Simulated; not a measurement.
# From PBEsol to G0W0: Ge3H2 (hydrogen-terminated (110) film, 3 layers), part 2 of 2

Aim: the quasiparticle gap of Ge3H2 (hydrogen-terminated (110) film, 3 layers), starting from PBEsol.

PBEsol, then G0W0 on it, plane waves, PAW. Known limits of the many-body steps: finite bands, screening cutoff and k mesh; no spin-orbit coupling in G0W0.

So far. Step 2 (Bands along the symmetry lines): Over mesh and path the gap is 1.141 eV, from k = Γ to k = (0.000, 0.500, 0.000). The least direct gap found is 1.460 eV, at k = Γ. The program's warnings for this run: xc potential rough in thin density. Step 3 (The quasiparticle correction): Over 5 of 9 irreducible mesh points the G0W0 gap is 2.207 eV, from k = Γ to k = (0.000, -0.500, 0.000). The PBEsol gap of this run on the mesh is 1.134 eV.

## 4. Spin-orbit coupling in PBEsol

This run has two-component orbitals with spin-orbit coupling.

This step: DFT, PBEsol with spin-orbit coupling, plane waves, PAW; PAW set soft_1.

Input file input.yaml:

```yaml
crystal:
  lattice:
    - [4.000810168, 0.0, 0.0]
    - [0.0, 5.658, 0.0]
    - [0.0, 0.0, 36.1]
  atoms:
    - { symbol: Ge, position: [0.0, 0.0028933732, 0.4454476019] }
    - { symbol: Ge, position: [0.0, 0.7498390327, 0.5] }
    - { symbol: Ge, position: [0.5, 0.5001609673, 0.5] }
    - { symbol: Ge, position: [0.5, 0.2471066268, 0.4454476019] }
    - { symbol: Ge, position: [0.0, 0.0028933732, 0.5545523981] }
    - { symbol: Ge, position: [0.5, 0.2471066268, 0.5545523981] }
    - { symbol: H, position: [0.0, 0.8434685722, 0.4104954559] }
    - { symbol: H, position: [0.5, 0.4065314278, 0.4104954559] }
    - { symbol: H, position: [0.0, 0.8434685722, 0.5895045441] }
    - { symbol: H, position: [0.5, 0.4065314278, 0.5895045441] }
  periodic: [true, true, false]
kpoints:
  mp_grid: { grid: [6, 4, 1] }
  band_path:
    path: [[0.0, 0.0, 0.0], [0.5, 0.0, 0.0], [0.5, 0.5, 0.0], [0.0, 0.5, 0.0]]
    npoints: 1
hamiltonian:
  xc: pbesol
  pseudopotentials: { kind: paw_fr, paw: { folder: soft_1 }, xc_functional: pbe }
scf:
  occupations: { method: fermi_dirac, width: 0.02 }
  n_extra_bands: 14
magnetization:
  noncollinear: true
  spin_orbit: true
output:
  eigenvalues: true
```

Started as:

```
> dft run input.yaml --threads 3 --pin off --max-ram 92160MiB --backend cuda --events-out ev --progress --plain --runs-dir out --devices 1 --max-vram 13GiB
```

Numbers of over 12 decimals in the logs are rounded to 6 here.

The program printed:

```text
[...]
GPUs: using 1 of 1 available (devices: 1).
[...]
non-collinear run that drives no moment, with spin-orbit: no starting moment large enough to seed its density (crystal.atoms[].spin), no starting occupations that ask for one, no magnetisation constraint and no magnetic field, so the semilocal B_xc is pinned to zero
[...]
GPU FFT provider: cuFFT
GPU libraries: cuBLAS 13.8.2, cuFFT 12.4.0, cuSOLVER 12.3.4
Crystal: 10 atoms, lattice volume = 817.181 Å³
Basis set: ecut = 420 eV, 16051 PW (Γ)
Bands: 102, of which v1, the nominal top of the filled ones, is band 88 counted from 1 (87 counted from 0)
Symmetry: 8 space group operations + 8 with time reversal
[...]
k-points: 12 of 24
Projection manifold: j_resolved (fully-relativistic pseudo-atomic orbitals)
[...]
GPU buffer pool allocated for 262440 grid points (all kernels)
[...]
SCF iter   1: F=—  HF=-25584.103477 eV  |F-HF|=—  |Δ(HF+E_count)|=         —  Δρ=2.34e-2  dr2=3.76e0  dr2_m=0.00e0 (ungated)  ethr=3.10e-3  |M|=0.00e0 ∫|m|=0.00e0 μB  |m|>n=0.0e0 m-floor=0.0e0 τ_xc=0.0e0  β_m=0.30  ⟨swp⟩=9.2  Hψ=3136  notcnv=0  defer=2
[...]
spin=Noncollinear: Resta preconditioning applied to the charge; magnetization (m_x, m_y, m_z) channels mix plain (no charge-response kernel on spin).
SCF iter   2: F=—  HF=-25583.515053 eV  |F-HF|=—  |Δ(HF+E_count)|=   5.88e-1  Δρ=1.56e-2  dr2=1.73e0  dr2_m=0.00e0 (ungated)  ethr=3.10e-3  |M|=0.00e0 ∫|m|=0.00e0 μB  |m|>n=0.0e0 m-floor=0.0e0 τ_xc=0.0e0  β_m=0.61  ⟨swp⟩=1.4  Hψ=718  notcnv=0  defer=46
[...]
SCF iter   9: F=-25583.050575 eV  HF=-25583.050575 eV  |F-HF|=1.25e-8  |Δ(HF+E_count)|=   7.79e-7  Δρ=1.06e-6  dr2=1.55e-8  dr2_m=0.00e0 (ungated)  ethr=1.14e-10  |M|=0.00e0 ∫|m|=0.00e0 μB  |m|>n=0.0e0 m-floor=0.0e0 τ_xc=0.0e0  ⟨swp⟩=18.9  Hψ=3246  notcnv=0
SCF 1 converged in 9 iterations: F = -25583.050575 eV  dr2 = 1.55e-8
[...]
concurrent solve slots: 2 of 3 are kept, ahead of what memory takes: no pass of the eigensolver takes more rounds on 2
[...]
SCF converged after 9 iterations
Magnetization: |M| = 0.0000 μB,  M = (+0.0000, +0.0000, +0.0000) μB
Absolute magnetization: 0.0000 μB (∫|m|)
  site 0: m = (+0.0000, +0.0000, +0.0000) μB, |m| = 0.0000 μB  (R = 0.64 Å)
  site 1: m = (+0.0000, +0.0000, +0.0000) μB, |m| = 0.0000 μB  (R = 1.00 Å)
  site 2: m = (+0.0000, +0.0000, +0.0000) μB, |m| = 0.0000 μB  (R = 1.00 Å)
  site 3: m = (+0.0000, +0.0000, +0.0000) μB, |m| = 0.0000 μB  (R = 0.64 Å)
  site 4: m = (+0.0000, +0.0000, +0.0000) μB, |m| = 0.0000 μB  (R = 0.64 Å)
  site 5: m = (+0.0000, +0.0000, +0.0000) μB, |m| = 0.0000 μB  (R = 0.64 Å)
  site 6: m = (+0.0000, +0.0000, +0.0000) μB, |m| = 0.0000 μB  (R = 0.64 Å)
  site 7: m = (+0.0000, +0.0000, +0.0000) μB, |m| = 0.0000 μB  (R = 0.64 Å)
  site 8: m = (+0.0000, +0.0000, +0.0000) μB, |m| = 0.0000 μB  (R = 0.64 Å)
  site 9: m = (+0.0000, +0.0000, +0.0000) μB, |m| = 0.0000 μB  (R = 0.64 Å)
Free energy (F): -25583.050575 eV
[...]
Internal energy: -25583.050575 eV  (E = F + TS)
E sigma→0 (E₀):  -25583.050575 eV
Fermi energy:    -3.927172 eV
[...]
--- Band table (eV; the first three rows and the last of 12) ---
  k-point 0: bands = [... 84 lower, -5.5835, -5.5835, -4.4949, -4.4949, -3.0410, -3.0410, -2.6536, -2.6536, ... 10 higher]
  k-point 1: bands = [... 84 lower, -5.5930, -5.5930, -5.0054, -5.0054, -3.0581, -3.0581, -2.8957, -2.8957, ... 10 higher]
  k-point 2: bands = [... 84 lower, -5.7024, -5.7024, -5.5341, -5.5341, -3.3595, -3.3595, -2.9120, -2.9120, ... 10 higher]
  k-point 11: bands = [... 84 lower, -6.3896, -6.3896, -6.3896, -6.3896, -2.3327, -2.3327, -2.3327, -2.3327, ... 10 higher]
  ° read free of the cell's end (the report's vacuum.weakly_bound_levels)
```

Elapsed: 14 s, on 1 × NVIDIA H100 80GB HBM3 (shared by 6 runs) with 3 threads of AMD EPYC 7R13 (Zen 3), shared host; peak memory 1.3 GiB.

Numbers from this step:

| Quantity | Value |
| --- | --- |
| gap | 1.135 eV |
| valence top at | Γ |
| conduction bottom at | Y |
| least direct gap | 1.454 eV |
| cell height | 36.1 Å |
| thickness between outer atoms | 6.462 Å |
| ionisation potential (top face) | 4.495 eV |
| electron affinity (top face) | 3.360 eV |

Over mesh and listed points the gap is 1.135 eV, from k = Γ to k = (0.000, 0.500, 0.000). The least direct gap found is 1.454 eV, at k = Γ. PBEsol+SOC against PBEsol: 1.135 − 1.141 = −0.006 eV, with the same mesh, set of files (read in its fully relativistic form for the spin-orbit run) and cutoff, and both edges at the same k points. The spin-orbit run sees mesh and listed points alone, so its gap is an upper bound: the coupling can move an edge off these points, and the change over the zone, its sign included where it is small, is not known.

## 5. Side by side

Each gap is the least one over the points named; times are wall times on shared hosts, not benchmarks. A G0W0 time includes the run's own self-consistent start. Runs with listed points see these and the mesh alone, so an edge that moves elsewhere is missed. Rows marked * are further runs, not shown as steps, whose inputs differ from the G0W0 step on the same start in the columns given; solver thresholds can differ too. Symmetry makes (0.000, 0.500, 0.000) and (0.000, -0.500, 0.000) one point.

| level | mesh | files, cutoff | bands summed, screening | points | gap (eV) | valence top | conduction bottom | least direct gap (eV) | time |
| --- | --- | --- | --- | --- | --- | --- | --- | --- | --- |
| PBEsol | 6×4×1 | soft_1 PAW, 420 eV | - | mesh and path | 1.141 | Γ | (0.000, 0.500, 0.000) | 1.460 | 20 s |
| PBEsol+SOC | 6×4×1 | soft_1 PAW, 420 eV | - | mesh and listed points | 1.135 | Γ | (0.000, 0.500, 0.000) | 1.454 | 14 s |
| G0W0@PBEsol* | 4×4×1 | soft_1 PAW, 420 eV | 531, 41 eV | 5 of 9 irreducible mesh points | 2.088 | Γ | (0.000, -0.500, 0.000) | 2.167 | 37 s |
| G0W0@PBEsol | 4×4×1 | soft_1 PAW, 420 eV | 1249, 75 eV | 5 of 9 irreducible mesh points | 2.207 | Γ | (0.000, -0.500, 0.000) | 2.349 | 97 s |

## 6. Summary of results

| Quantity | Value |
| --- | --- |
| PBEsol gap over mesh and path | 1.141 eV, from k = Γ to k = (0.000, 0.500, 0.000) |
| G0W0@PBEsol gap over 5 of 9 irreducible mesh points | 2.207 eV, from k = Γ to k = (0.000, -0.500, 0.000) |
| PBEsol+SOC gap over mesh and listed points | 1.135 eV |
| GW settings | 4×4×1 mesh, 1205 empty bands, screening to 75 eV, PAW set soft_1 files |
| known limits | finite bands, screening cutoff and k mesh; no spin-orbit coupling in G0W0 |

**Reading.** Over 5 of 9 irreducible mesh points the G0W0 gap is 2.207 eV, from k = Γ to k = (0.000, -0.500, 0.000). The PBEsol gap of this run on the mesh is 1.134 eV. The two states that bound the G0W0 gap lie that far apart at the start, so the correction of the gap is 2.207 − 1.134 = +1.073 eV. The valence state moves by −4.958 − (−4.485) = −0.473 eV and the conduction state by −2.751 − (−3.352) = +0.601 eV, on the run's own scale; with 531 bands the edge states move by −0.122 and +0.832 eV, so the split between the edges depends on the bands and cutoff. Both edges that PBEsol shows over mesh and path lie at k points where levels were corrected. Levels at other points were not corrected, so a lower G0W0 gap elsewhere in the zone is not ruled out. From 531 bands and 41 eV to 1249 bands and 75 eV the gap moves by 2.207 − 2.088 = +0.119 eV; bands and screening cutoff rise together, so their parts are not told apart. Two runs can't test a law of convergence, so the limit is not known. PBEsol+SOC against PBEsol: 1.135 − 1.141 = −0.006 eV, with the same mesh, set of files (read in its fully relativistic form for the spin-orbit run) and cutoff, and both edges at the same k points. The spin-orbit run sees mesh and listed points alone, so its gap is an upper bound: the coupling can move an edge off these points, and the change over the zone, its sign included where it is small, is not known. What spin-orbit coupling does to the G0W0 levels was not computed, so no sum with the G0W0 gap is formed. The G0W0 runs are scalar-relativistic. No pair of G0W0 runs that differ in the mesh alone is shown (4×4×1 is a supercell whose nearest images lie 16 Å apart), so the error from the mesh is not known here. G0W0 is shown with one set of atomic data (soft_1 PAW), so the error from the files is not known here.

[Paths, hosts, dates, memory and timing lines, banners, echoed tables and standing remarks are left out of the program output.]

[Logs are printed without paths, hosts, clocks, repeated set-up lines and the standing remarks that a program may print on its own settings, such as how far it seeks lower states.]

[Runs of the session that timed out or met a known fault of the program may be left out.]

[Cells called generated may have been cut or substituted from an entry of the Crystallography Open Database or the Materials Project.]

[Hosts, paths, dates, database ids (printed as entryN), source tags and the programs' standing remarks are cut or masked in the printed files.]
